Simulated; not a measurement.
# SiC/AlN/NbN: a contact from a semiconductor to a metal, part 2 of 5

Aim: where the metal's Fermi level sits in the semiconductor's gap in SiC/AlN/NbN, and what the stack passes. The semiconductor is SiC zinc blende(111), undoped, with its far face capped by hydrogen, and the metal is NbN rock salt(111), with AlN wurtzite(0001) between them (whole bilayers). After relaxation the nearest pair at the metal is N–Al at 1.86 Å, along the normal. The common net has a side of 3.097 Å, which strains the semiconductor by +0.0 %, the layer between by -1.1 % and the metal by -0.9 %, against typed lattice constants near PBE's. The first steps treat the bulk crystals alone.

PBE DFT, plane waves, PAW files (the session's first sound run).

So far. Step 2 (Layer spacing of the electrode, electrode SiC zinc …): Little changed from the start: no atom moved by 0.005 Å and no cell edge by 0.1 %.

**3. Layer spacing of the electrode, electrode NbN rock salt(111)**

System of this step: NbN. Symmetry: R-3m, No. 166, trigonal system. Conventional cell: a = 3.097 Å, b = 3.097 Å, c = 7.704 Å, α = 90.00°, β = 90.00°, γ = 120.00°. Nearest to Nb lie 6 N at 2.20 Å. Nearest to N lie 6 Nb at 2.20 Å. Farther neighbours and most contacts between anions are not listed.

The electrode is held to the junction's net and relaxed along the normal; its spacing is used for the ideal lead layers.

Contents of input.yaml:

```yaml
crystal:
  lattice:
    - [3.097, 0.0, 0.0]
    - [-1.5485, 2.6820806755, 0.0]
    - [0.0, 0.0, 7.7043809547]
  atoms:
    - { symbol: Nb, position: [0.0, 0.0, 0.0] }
    - { symbol: "N", position: [0.3333333333, 0.6666666667, 0.1666666667] }
    - { symbol: Nb, position: [0.6666666667, 0.3333333333, 0.3333333333] }
    - { symbol: "N", position: [0.0, 0.0, 0.5] }
    - { symbol: Nb, position: [0.3333333333, 0.6666666667, 0.6666666667] }
    - { symbol: "N", position: [0.6666666667, 0.3333333333, 0.8333333333] }
kpoints:
  mp_grid: { grid: [12, 12, 4] }
scf:
  occupations: { method: fermi_dirac, width: 0.1 }
  max_iter: 150
hamiltonian:
  xc: pbe
relax:
  f_tol: 0.01
  max_steps: 40
  cell: { fix: [a, b, angles] }
```

Run with:

```sh
dft run input.yaml --threads 4 --pin off --max-ram 16384MiB --backend cpu --events-out ev --progress --plain --runs-dir out
```

Numbers of over 12 decimals in the logs are rounded to 6 here.

The log of the run:

```text
[...]
Crystal: 6 atoms, lattice volume = 63.996 Å³
Basis set: ecut = 420 eV, 1225 PW (Γ), exchange–correlation on 48×48×108 points (8 copies of the dense FFT grid, shifted against one another)
Bands: 33, of which v1, the nominal top of the filled ones, is band 27 counted from 1 (26 counted from 0)
Symmetry: 36 space group operations
[...]
k-points: 69 of 576
[...]
SCF iter   1: F=—  HF=-14814.661459 eV  |F-HF|=—  |Δ(HF+E_count)|=         —  Δρ=1.95e-3  dr2=9.11e-4  ethr=1.77e-3  ⟨swp⟩=5.2  Hψ=19979  notcnv=0  defer=17
automatic band count: the SCF goes on with 39 bands, as 33 were too few: the levels above may hold too much charge
[...]
SCF iter   2: F=—  HF=-14814.661061 eV  |F-HF|=—  |Δ(HF+E_count)|=   3.99e-4  Δρ=1.24e-3  dr2=4.95e-4  ethr=1.69e-6  ⟨swp⟩=2.0  Hψ=4697  notcnv=0  defer=15
[...]
SCF iter   6: F=-14814.661347 eV  HF=-14814.661347 eV  |F-HF|=5.37e-10  |Δ(HF+E_count)|=   2.79e-8  Δρ=2.29e-6  dr2=1.80e-9  ethr=1.77e-10  ⟨swp⟩=2.1  Hψ=8359  notcnv=0
SCF 1 converged in 6 iterations: F = -14814.661347 eV  dr2 = 1.80e-9
[...]
relax step   1: F+E_penalty+E_count = -14814.66134733 eV  Δ(F+E_penalty+E_count) = +0.000e0 eV  max|allowed force component| = 1.402e-26 eV/Å  Δτ_max = 0.0000 Å  P = +4.218 GPa  Ω = 63.996 Å³  fix = [a, b, alpha, beta, gamma]  reactions: a +5.296, b +5.296 GPa  (6 SCF iters, dr2 threshold 1.00e-7 eV, accepted)
Crystal: 6 atoms, lattice volume = 64.399 Å³
Basis set: ecut = 420 eV, 1249 PW (Γ), exchange–correlation on 48×48×108 points (8 copies of the dense FFT grid, shifted against one another)
Bands: 39, of which v1, the nominal top of the filled ones, is band 27 counted from 1 (26 counted from 0)
[...]
SCF iter   6: F=-14814.662059 eV  HF=-14814.662059 eV  |F-HF|=9.28e-11  |Δ(HF+E_count)|=  6.84e-10  Δρ=8.27e-7  dr2=3.03e-10  ethr=2.03e-11  ⟨swp⟩=1.1  Hψ=7225  notcnv=0
SCF 2 converged in 6 iterations: F = -14814.662059 eV  dr2 = 3.03e-10
relax step   2: F+E_penalty+E_count = -14814.66205913 eV  Δ(F+E_penalty+E_count) = -7.118e-4 eV  max|allowed force component| = 2.375e-26 eV/Å  Δτ_max = 0.0000 Å  P = +2.195 GPa  Ω = 64.399 Å³  energy of the carried Pulay correction = -1.064e-3 eV  fix = [a, b, alpha, beta, gamma]  reactions: a +3.607, b +3.607 GPa  (6 SCF iters, dr2 threshold 6.00e-7 eV, accepted)
Crystal: 6 atoms, lattice volume = 64.304 Å³
[...]
SCF iter   6: F=-14814.662496 eV  HF=-14814.662496 eV  |F-HF|=1.09e-11  |Δ(HF+E_count)|=  3.82e-11  Δρ=1.92e-7  dr2=1.58e-11  ethr=1.05e-12  ⟨swp⟩=1.0  Hψ=7191  notcnv=0
SCF 3 converged in 6 iterations: F = -14814.662496 eV  dr2 = 1.58e-11
relax step   3: F+E_penalty+E_count = -14814.66249556 eV  Δ(F+E_penalty+E_count) = -4.364e-4 eV  max|allowed force component| = 3.534e-28 eV/Å  Δτ_max = 0.0000 Å  P = +2.662 GPa  Ω = 64.304 Å³  energy of the carried Pulay correction = -8.158e-4 eV  fix = [a, b, alpha, beta, gamma]  reactions: a +3.998, b +3.998 GPa  (6 SCF iters, dr2 threshold 6.00e-7 eV, accepted)
[...]
SCF iter   8: F=-14814.663320 eV  HF=-14814.663320 eV  |F-HF|=9.09e-12  |Δ(HF+E_count)|=  3.64e-12  Δρ=3.00e-10  dr2=3.34e-17  ethr=1.00e-12  ⟨swp⟩=1.2  Hψ=5671  notcnv=0
SCF 4 converged in 8 iterations: F = -14814.663320 eV  dr2 = 3.34e-17
relax step   4: F+E_penalty+E_count = -14814.66331995 eV  Δ(F+E_penalty+E_count) = -8.244e-4 eV  max|allowed force component| = 1.391e-28 eV/Å  Δτ_max = 0.0000 Å  P = +2.682 GPa  Ω = 64.304 Å³  fix = [a, b, alpha, beta, gamma]  reactions: a +4.009, b +4.009 GPa  stress off target by 2.69e-2 GPa on what of the cell is left free  SCF on the basis re-selected at this cell (its energy is not comparable with the rows above)  (8 SCF iters)
basis re-selected at this cell: Δ(F+E_penalty+E_count) = -8.244e-4 eV, ΔP = +0.020 GPa vs the last step (what re-selecting the basis moved, of the pressure what is left beyond the Pulay correction that the steps carried, after the strain that the cell walked since its last selection, with what the two solves' SCF thresholds leave and, on support functions, any second-order correction that the steps lacked; it is no m [...]
SCF converged after 8 iterations
Free energy (F): -14814.663320 eV
[...]
Internal energy: -14814.564114 eV  (E = F + TS)
E sigma→0 (E₀):  -14814.613717 eV
Entropy (-TS):   -0.099206 eV (-16.534 meV/atom)
Fermi energy:    20.330230 eV
[...]
--- Stress (GPa, compression-positive) ---
        4.008976       0.000000       0.000000
        0.000000       4.008976      -0.000000
        0.000000      -0.000000       0.026915
  P = ⅓ Tr σ = 2.6816 GPa (26.816 kbar)
--- Relaxed structure (3 steps of the walk, 3 accepted, 1 SCFs on fresh bases) ---
[...]
cell:  # Å, volume = 64.3045 Å³
    - [3.097000, 0, 0]
    - [-1.548500, 2.682081, 0]
    - [0, 0, 7.741554]
  atoms:
    - { symbol: Nb, position: [0, 0, 0] }
    - { symbol: N, position: [0.333333, 0.666667, 0.166667] }
    - { symbol: Nb, position: [0.666667, 0.333333, 0.333333] }
    - { symbol: N, position: [0, 0, 0.500000] }
    - { symbol: Nb, position: [0.333333, 0.666667, 0.666667] }
    - { symbol: N, position: [0.666667, 0.333333, 0.833333] }
```

Elapsed: 8.6 s, on 4 threads of Arm Neoverse V1, shared host; peak memory 0.46 GiB.

Relaxation path:

| step | energy less that of the first step (eV) | largest force component (eV/Å) | pressure (GPa) | volume (Å³) |
| --- | --- | --- | --- | --- |
| 1 | 0.0000 | 0.0000 | 4.22 | 64.00 |
| 2 | -0.0007 | 0.0000 | 2.20 | 64.40 |
| 3 | -0.0011 | 0.0000 | 2.66 | 64.30 |
| 4* | -0.0020 | 0.0000 | 2.68 | 64.30 |

Relaxation steps marked * repeat the geometry before them on a plane-wave basis chosen anew for their cell, so energy and pressure can jump there.

The run keeps the 36 symmetry operations that it works with, so distortions that break them were not tested.

| conventional cell, symmetrised | before | after | change |
| --- | --- | --- | --- |
| a (Å) | 3.097 | 3.097 | -0.0 % |
| b (Å) | 3.097 | 3.097 | -0.0 % |
| c (Å) | 7.704 | 7.742 | +0.5 % |
| volume (Å³/atom) | 10.67 | 10.72 | +0.5 % |

The relaxed structure:

```cif
data_structure
_symmetry_space_group_name_H-M 'P 1'
_symmetry_Int_Tables_number 1
_cell_length_a 3.0970
_cell_length_b 3.0970
_cell_length_c 7.7416
_cell_angle_alpha 90.000
_cell_angle_beta 90.000
_cell_angle_gamma 120.000
_cell_volume 64.30
loop_
_atom_site_label
_atom_site_type_symbol
_atom_site_fract_x
_atom_site_fract_y
_atom_site_fract_z
_atom_site_occupancy
Nb1 Nb 0.00000 0.00000 0.00000 1
N2 N 0.33333 0.66667 0.16667 1
Nb3 Nb 0.66667 0.33333 0.33333 1
N4 N 0.00000 0.00000 0.50000 1
Nb5 Nb 0.33333 0.66667 0.66667 1
N6 N 0.66667 0.33333 0.83333 1
```

This step gave:

```yaml
free_energy: -14814.6633 eV
fermi_energy: 20.33 eV
pressure: 2.682 GPa
```

The cell grew by 0.5 % in volume.

**4. Relaxing the interfaces**

System of this step: SiC/AlN/NbN. The cell holds 20 atoms: 3 C, 3 Si, 7 N, 4 Al, 2 Nb and 1 H. Its edges and angles: a = 3.097 Å, b = 3.097 Å, c = 38.849 Å, α = 90.0°, β = 90.0°, γ = 120.0°. Vacuum lies along c.

The bonds at the contact set its dipole, and with it the barrier heights, so the interface is relaxed first in a short slab. The dipole correction removes the field between the unlike outer faces.

Contents of input.yaml:

```yaml
crystal:
  lattice:
    - [3.097, 0.0, 0.0]
    - [-1.5485, 2.6820806755, 0.0]
    - [0.0, 0.0, 38.8485096684]
  atoms:
    - { symbol: C, position: [0.0, 0.0, 0.2059281056] }
    - { symbol: Si, position: [0.33333333, 0.66666667, 0.2222020063] }
    - { symbol: C, position: [0.33333333, 0.66666667, 0.2710237087] }
    - { symbol: Si, position: [0.66666667, 0.33333333, 0.2872976094] }
    - { symbol: C, position: [0.66666667, 0.33333333, 0.3361193118] }
    - { symbol: Si, position: [0.0, 0.0, 0.3523932125] }
    - { symbol: "N", position: [0.0, 0.0, 0.4005289072] }
    - { symbol: Al, position: [0.33333333, 0.66666667, 0.4158893866] }
    - { symbol: "N", position: [0.33333333, 0.66666667, 0.4656156841] }
    - { symbol: Al, position: [0.0, 0.0, 0.4809761635] }
    - { symbol: "N", position: [0.0, 0.0, 0.530702461] }
    - { symbol: Al, position: [0.33333333, 0.66666667, 0.5460629403] }
    - { symbol: "N", position: [0.33333333, 0.66666667, 0.5957892379] }
    - { symbol: Al, position: [0.0, 0.0, 0.6111497172] }
    - { symbol: "N", position: [0.0, 0.0, 0.6618595132] }
    - { symbol: Nb, position: [0.33333333, 0.66666667, 0.6949126085] }
    - { symbol: "N", position: [0.66666667, 0.33333333, 0.7279657038] }
    - { symbol: Nb, position: [0.0, 0.0, 0.7610187991] }
    - { symbol: "N", position: [0.33333333, 0.66666667, 0.7940718944] }
    - { symbol: H, position: [0.0, 0.0, 0.177612991] }
kpoints:
  mp_grid: { grid: [8, 8, 1] }
scf:
  occupations: { method: fermi_dirac, width: 0.1 }
  max_iter: 150
hamiltonian:
  xc: pbe
efield:
  axis: 3
  dipole_correction: true
relax:
  f_tol: 0.04
  max_steps: 60
output:
  forces: true
```

The log of the run:

```text
[...]
Crystal: 20 atoms, lattice volume = 322.691 Å³
Basis set: ecut = 420 eV, 6297 PW (Γ), exchange–correlation on 48×48×540 points (8 copies of the dense FFT grid, shifted against one another)
Bands: 69, of which v1, the nominal top of the filled ones, is band 49 counted from 1 (48 counted from 0)
Symmetry: 6 space group operations
[...]
k-points: 10 of 64 (time reversal used)
[...]
SCF iter   1: F=—  HF=-16634.030471 eV  |F-HF|=—  |Δ(HF+E_count)|=         —  Δρ=7.15e-3  dr2=5.94e0  ethr=1.77e-3  p=-0.201 e·Å  D=-1.13e-1 V/Å  ΔV_dip=4.37 eV  dr2_dipole=4.41e0  V_vac-E_F(+/−)=6.89/2.53 eV  ⟨swp⟩=9.3  Hψ=3923  notcnv=0  defer=29
efield: sawtooth ramp at fractional position 0.9358 (placed from the atoms, in the widest stretch of the axis that holds none; the zero of the levels goes with the place), width 0.1000; the density the first Hamiltonian is built on has a dipole p = -0.201 e·Å; the dipole correction subtracts the counter field D = -1.13e-1 V/Å, which shifts the + side's vacuum level by +4.37 eV against the − side's; the planar-averaged density in the ramp window peaks in size at 6.8e-5 e/Å³
[...]
SCF iter   2: F=—  HF=-16634.266509 eV  |F-HF|=—  |Δ(HF+E_count)|=   2.36e-1  Δρ=1.06e-2  dr2=1.75e1  ethr=1.77e-3  p=-0.192 e·Å  D=-1.08e-1 V/Å  ΔV_dip=4.18 eV  dr2_dipole=8.16e0  V_vac-E_F(+/−)=7.80/3.62 eV  ⟨swp⟩=4.2  Hψ=1261  notcnv=0  defer=68  recentre
[...]
SCF iter   8: F=-16633.819969 eV  HF=-16633.819992 eV  |F-HF|=2.27e-5  |Δ(HF+E_count)|=   2.05e-5  Δρ=5.53e-5  dr2=2.67e-5  ethr=4.08e-8  p=-0.240 e·Å  D=-1.35e-1 V/Å  ΔV_dip=5.23 eV  dr2_dipole=4.39e-6  V_vac-E_F(+/−)=7.43/2.19 eV  ⟨swp⟩=4.9  Hψ=2808  notcnv=0
SCF 1 converged in 8 iterations: F = -16633.819969 eV  dr2 = 2.67e-5
[...]
relax step   1: F+E_penalty+E_count = -16633.81996882 eV  Δ(F+E_penalty+E_count) = +0.000e0 eV  max|allowed force component| = 4.830e0 eV/Å  Δτ_max = 0.0000 Å  (8 SCF iters, dr2 threshold 4.00e-5 eV, accepted)
[...]
SCF iter   1: F=—  HF=-16635.132548 eV  |F-HF|=—  |Δ(HF+E_count)|=         —  Δρ=1.32e-2  dr2=1.22e0  ethr=1.24e-3  p=-0.240 e·Å  D=-1.35e-1 V/Å  ΔV_dip=5.23 eV  dr2_dipole=5.95e-1  V_vac-E_F(+/−)=7.31/2.07 eV  ⟨swp⟩=2.1  Hψ=2748  notcnv=0  defer=47
efield: sawtooth ramp at fractional position 0.9358 (handed on by an earlier solve), width 0.1000; the density the first Hamiltonian is built on has a dipole p = -0.240 e·Å; the dipole correction subtracts the counter field D = -1.35e-1 V/Å, which shifts the + side's vacuum level by +5.23 eV against the − side's; the planar-averaged density in the ramp window peaks in size at 2.2e-6 e/Å³
[...]
SCF iter   2: F=—  HF=-16635.129586 eV  |F-HF|=—  |Δ(HF+E_count)|=   2.96e-3  Δρ=1.34e-2  dr2=8.89e-1  ethr=1.24e-3  p=-0.151 e·Å  D=-8.48e-2 V/Å  ΔV_dip=3.29 eV  dr2_dipole=8.01e-2  V_vac-E_F(+/−)=4.96/1.66 eV  ⟨swp⟩=3.7  Hψ=1538  notcnv=0  defer=48
[...]
SCF iter   6: F=-16634.945833 eV  HF=-16634.945837 eV  |F-HF|=3.43e-6  |Δ(HF+E_count)|=   8.37e-6  Δρ=4.72e-5  dr2=1.03e-5  ethr=1.02e-7  p=-0.184 e·Å  D=-1.03e-1 V/Å  ΔV_dip=4.00 eV  dr2_dipole=4.63e-7  V_vac-E_F(+/−)=6.03/2.03 eV  ⟨swp⟩=3.3  Hψ=2835  notcnv=0
SCF 2 converged in 6 iterations: F = -16634.945833 eV  dr2 = 1.03e-5
relax step   2: F+E_penalty+E_count = -16634.94583331 eV  Δ(F+E_penalty+E_count) = -1.126e0 eV  max|allowed force component| = 1.320e0 eV/Å  Δτ_max = 0.1945 Å  (6 SCF iters, dr2 threshold 1.00e-4 eV, accepted)
[...]
SCF iter   6: F=-16635.098778 eV  HF=-16635.098788 eV  |F-HF|=1.02e-5  |Δ(HF+E_count)|=   2.10e-5  Δρ=5.56e-5  dr2=1.25e-5  ethr=1.02e-7  p=-0.170 e·Å  D=-9.53e-2 V/Å  ΔV_dip=3.70 eV  dr2_dipole=4.35e-6  V_vac-E_F(+/−)=5.64/1.94 eV  ⟨swp⟩=3.4  Hψ=2730  notcnv=0
SCF 3 converged in 6 iterations: F = -16635.098778 eV  dr2 = 1.25e-5
[...]
relax step   3: F+E_penalty+E_count = -16635.09877778 eV  Δ(F+E_penalty+E_count) = -1.529e-1 eV  max|allowed force component| = 4.885e-1 eV/Å  Δτ_max = 0.1948 Å  (6 SCF iters, dr2 threshold 1.00e-4 eV, accepted)
[...]
relax step   4: F+E_penalty+E_count = -16635.11764076 eV  Δ(F+E_penalty+E_count) = -1.886e-2 eV  max|allowed force component| = 8.931e-1 eV/Å  Δτ_max = 0.1065 Å  (6 SCF iters, dr2 threshold 1.78e-5 eV, accepted)
[...]
relax step   5: F+E_penalty+E_count = -16635.13495588 eV  Δ(F+E_penalty+E_count) = -1.732e-2 eV  max|allowed force component| = 9.495e-2 eV/Å  Δτ_max = 0.0366 Å  (5 SCF iters, dr2 threshold 1.00e-4 eV, accepted)
SCF iter   1: F=—  HF=-16635.135331 eV  |F-HF|=—  |Δ(HF+E_count)|=         —  Δρ=3.05e-4  dr2=9.59e-4  ethr=1.77e-5  p=-0.172 e·Å  D=-9.62e-2 V/Å  ΔV_dip=3.74 eV  dr2_dipole=9.18e-5  V_vac-E_F(+/−)=5.68/1.95 eV  ⟨swp⟩=2.5  Hψ=1153  notcnv=0  defer=55
[...]
SCF iter   6: F=-16635.135323 eV  HF=-16635.135323 eV  |F-HF|=5.09e-11  |Δ(HF+E_count)|=   3.03e-8  Δρ=2.64e-6  dr2=2.62e-8  ethr=1.02e-10  p=-0.172 e·Å  D=-9.62e-2 V/Å  ΔV_dip=3.74 eV  dr2_dipole=3.74e-10  V_vac-E_F(+/−)=5.68/1.94 eV  ⟨swp⟩=5.0  Hψ=2530  notcnv=0
SCF 6 converged in 6 iterations: F = -16635.135323 eV  dr2 = 2.62e-8
relax step   6: F+E_penalty+E_count = -16635.13532293 eV  Δ(F+E_penalty+E_count) = -3.670e-4 eV  max|allowed force component| = 6.682e-3 eV/Å  Δτ_max = 0.0028 Å  (6 SCF iters, accepted)
SCF converged after 6 iterations
Free energy (F): -16635.135323 eV
[...]
Internal energy: -16635.077971 eV  (E = F + TS)
E sigma→0 (E₀):  -16635.106647 eV
Entropy (-TS):   -0.057351 eV (-2.868 meV/atom)
Fermi energy:    6.336374 eV
Dipole field:    D = -0.096184 V/Å  (p = -0.171526 e·Å, saw-weighted, corrected)
Work function:   Φ+ = 5.6810 eV   Φ− = 1.9443 eV
Levels:          The Fermi level and band energies are counted from a zero that moves with the ramp; work functions are not
[...]
--- Forces (eV/Å), atoms counted from 1 ---
  atom   1  C     -0.00000000     0.00000000    -0.00064809
  atom   2  Si     0.00000000    -0.00000000     0.00149482
  atom   3  C     -0.00000000     0.00000000    -0.00126374
  atom   4  Si     0.00000000    -0.00000000     0.00514600
  atom   5  C     -0.00000000     0.00000000    -0.00362543
  atom   6  Si     0.00000000    -0.00000000     0.00177853
  atom   7  N     -0.00000000     0.00000000    -0.00138938
  atom   8  Al     0.00000000    -0.00000000    -0.00445599
  atom   9  N      0.00000000     0.00000000     0.00186091
  atom  10  Al    -0.00000000     0.00000000    -0.00069559
  atom  11  N      0.00000000    -0.00000000     0.00241138
  atom  12  Al     0.00000000    -0.00000000     0.00324683
  atom  13  N      0.00000000    -0.00000000     0.00202966
  atom  14  Al    -0.00000000     0.00000000    -0.00667925
  atom  15  N      0.00000000    -0.00000000     0.00308286
  atom  16  Nb     0.00000000    -0.00000000    -0.00475578
  atom  17  N     -0.00000000     0.00000000     0.00163554
  atom  18  Nb    -0.00000000     0.00000000     0.00277692
  atom  19  N     -0.00000000     0.00000000    -0.00228314
  atom  20  H      0.00000000    -0.00000000     0.00038146
  max |Σ_I F_I| component: 4.85e-5 eV/Å
--- Relaxed structure (6 steps of the walk, 6 accepted, 0 SCFs on fresh bases) ---
  F+E_penalty+E_count = -16635.13532293 eV   max|allowed force component| = 6.682e-3 eV/Å
  atoms:
    - { symbol: C, position: [-8.191470240465973e-17, 5.134781482687495e-17, 0.208841] }
    - { symbol: Si, position: [0.333333, 0.666667, 0.224128] }
    - { symbol: C, position: [0.333333, 0.666667, 0.273002] }
    - { symbol: Si, position: [0.666667, 0.333333, 0.288853] }
    - { symbol: C, position: [0.666667, 0.333333, 0.338134] }
    - { symbol: Si, position: [-8.295792826351185e-17, 5.134781482687495e-17, 0.353058] }
    - { symbol: N, position: [-8.356764873238655e-17, 5.134781482687495e-17, 0.399881] }
    - { symbol: Al, position: [0.333333, 0.666667, 0.417000] }
    - { symbol: N, position: [0.333333, 0.666667, 0.465248] }
    - { symbol: Al, position: [-8.259198805177348e-17, 5.1347814826874944e-17, 0.482430] }
    - { symbol: N, position: [-8.327716517442694e-17, 5.1347814826874944e-17, 0.530680] }
    - { symbol: Al, position: [0.333333, 0.666667, 0.547847] }
    - { symbol: N, position: [0.333333, 0.666667, 0.596123] }
    - { symbol: Al, position: [-8.231309533424831e-17, 5.134781482687493e-17, 0.613204] }
    - { symbol: N, position: [-8.358191512136876e-17, 5.134781482687493e-17, 0.661181] }
    - { symbol: Nb, position: [0.333333, 0.666667, 0.691111] }
    - { symbol: N, position: [0.666667, 0.333333, 0.724634] }
    - { symbol: Nb, position: [-8.37727980057684e-17, 5.1347814826874913e-17, 0.759929] }
    - { symbol: N, position: [0.333333, 0.666667, 0.783467] }
    - { symbol: H, position: [-8.198640453485949e-17, 5.134781482687495e-17, 0.180371] }
```

It took 32 s on 4 threads; peak memory 0.88 GiB; 2 min of CPU time.

The steps of the relaxation:

| step | energy less that of the first step (eV) | largest force component (eV/Å) |
| --- | --- | --- |
| 1 | 0.0000 | 4.8300 |
| 2 | -1.1259 | 1.3197 |
| 3 | -1.2788 | 0.4885 |
| 4 | -1.2977 | 0.8931 |
| 5 | -1.3150 | 0.0949 |
| 6 | -1.3154 | 0.0067 |

The run keeps the 6 symmetry operations that it works with, so distortions that break them were not tested.

The atoms that moved most (Å):

| atom | dx | dy | dz | length |
| --- | --- | --- | --- | --- |
| N19 | 0.000 | 0.000 | -0.412 | 0.412 |
| Nb16 | 0.000 | 0.000 | -0.148 | 0.148 |
| N17 | 0.000 | 0.000 | -0.129 | 0.129 |
| C1 | 0.000 | 0.000 | 0.113 | 0.113 |
| H20 | 0.000 | 0.000 | 0.107 | 0.107 |
| Al14 | 0.000 | 0.000 | 0.080 | 0.080 |
| C5 | 0.000 | 0.000 | 0.078 | 0.078 |
| C3 | 0.000 | 0.000 | 0.077 | 0.077 |

This step gave:

```
free energy               : -16635.1353 eV
Fermi energy              : 6.336 eV
work function, upper face : 5.681 eV
work function, lower face : 1.944 eV
dipole moment             : -0.1715 e·Å
dipole field              : -0.09618 V/Å
```

The largest force component on a free atom ends at 0.0067 eV/Å. The work functions of the outer faces are 1.94 and 5.68 eV.

(Part 2 of 5 ends here.)

[Logs are printed without paths, hosts, clocks, repeated set-up lines and the standing remarks that a program may print on its own settings, such as how far it seeks lower states.]

[Hosts, paths, dates, database ids (printed as entryN), source tags and the programs' standing remarks are cut or masked in the printed files.]
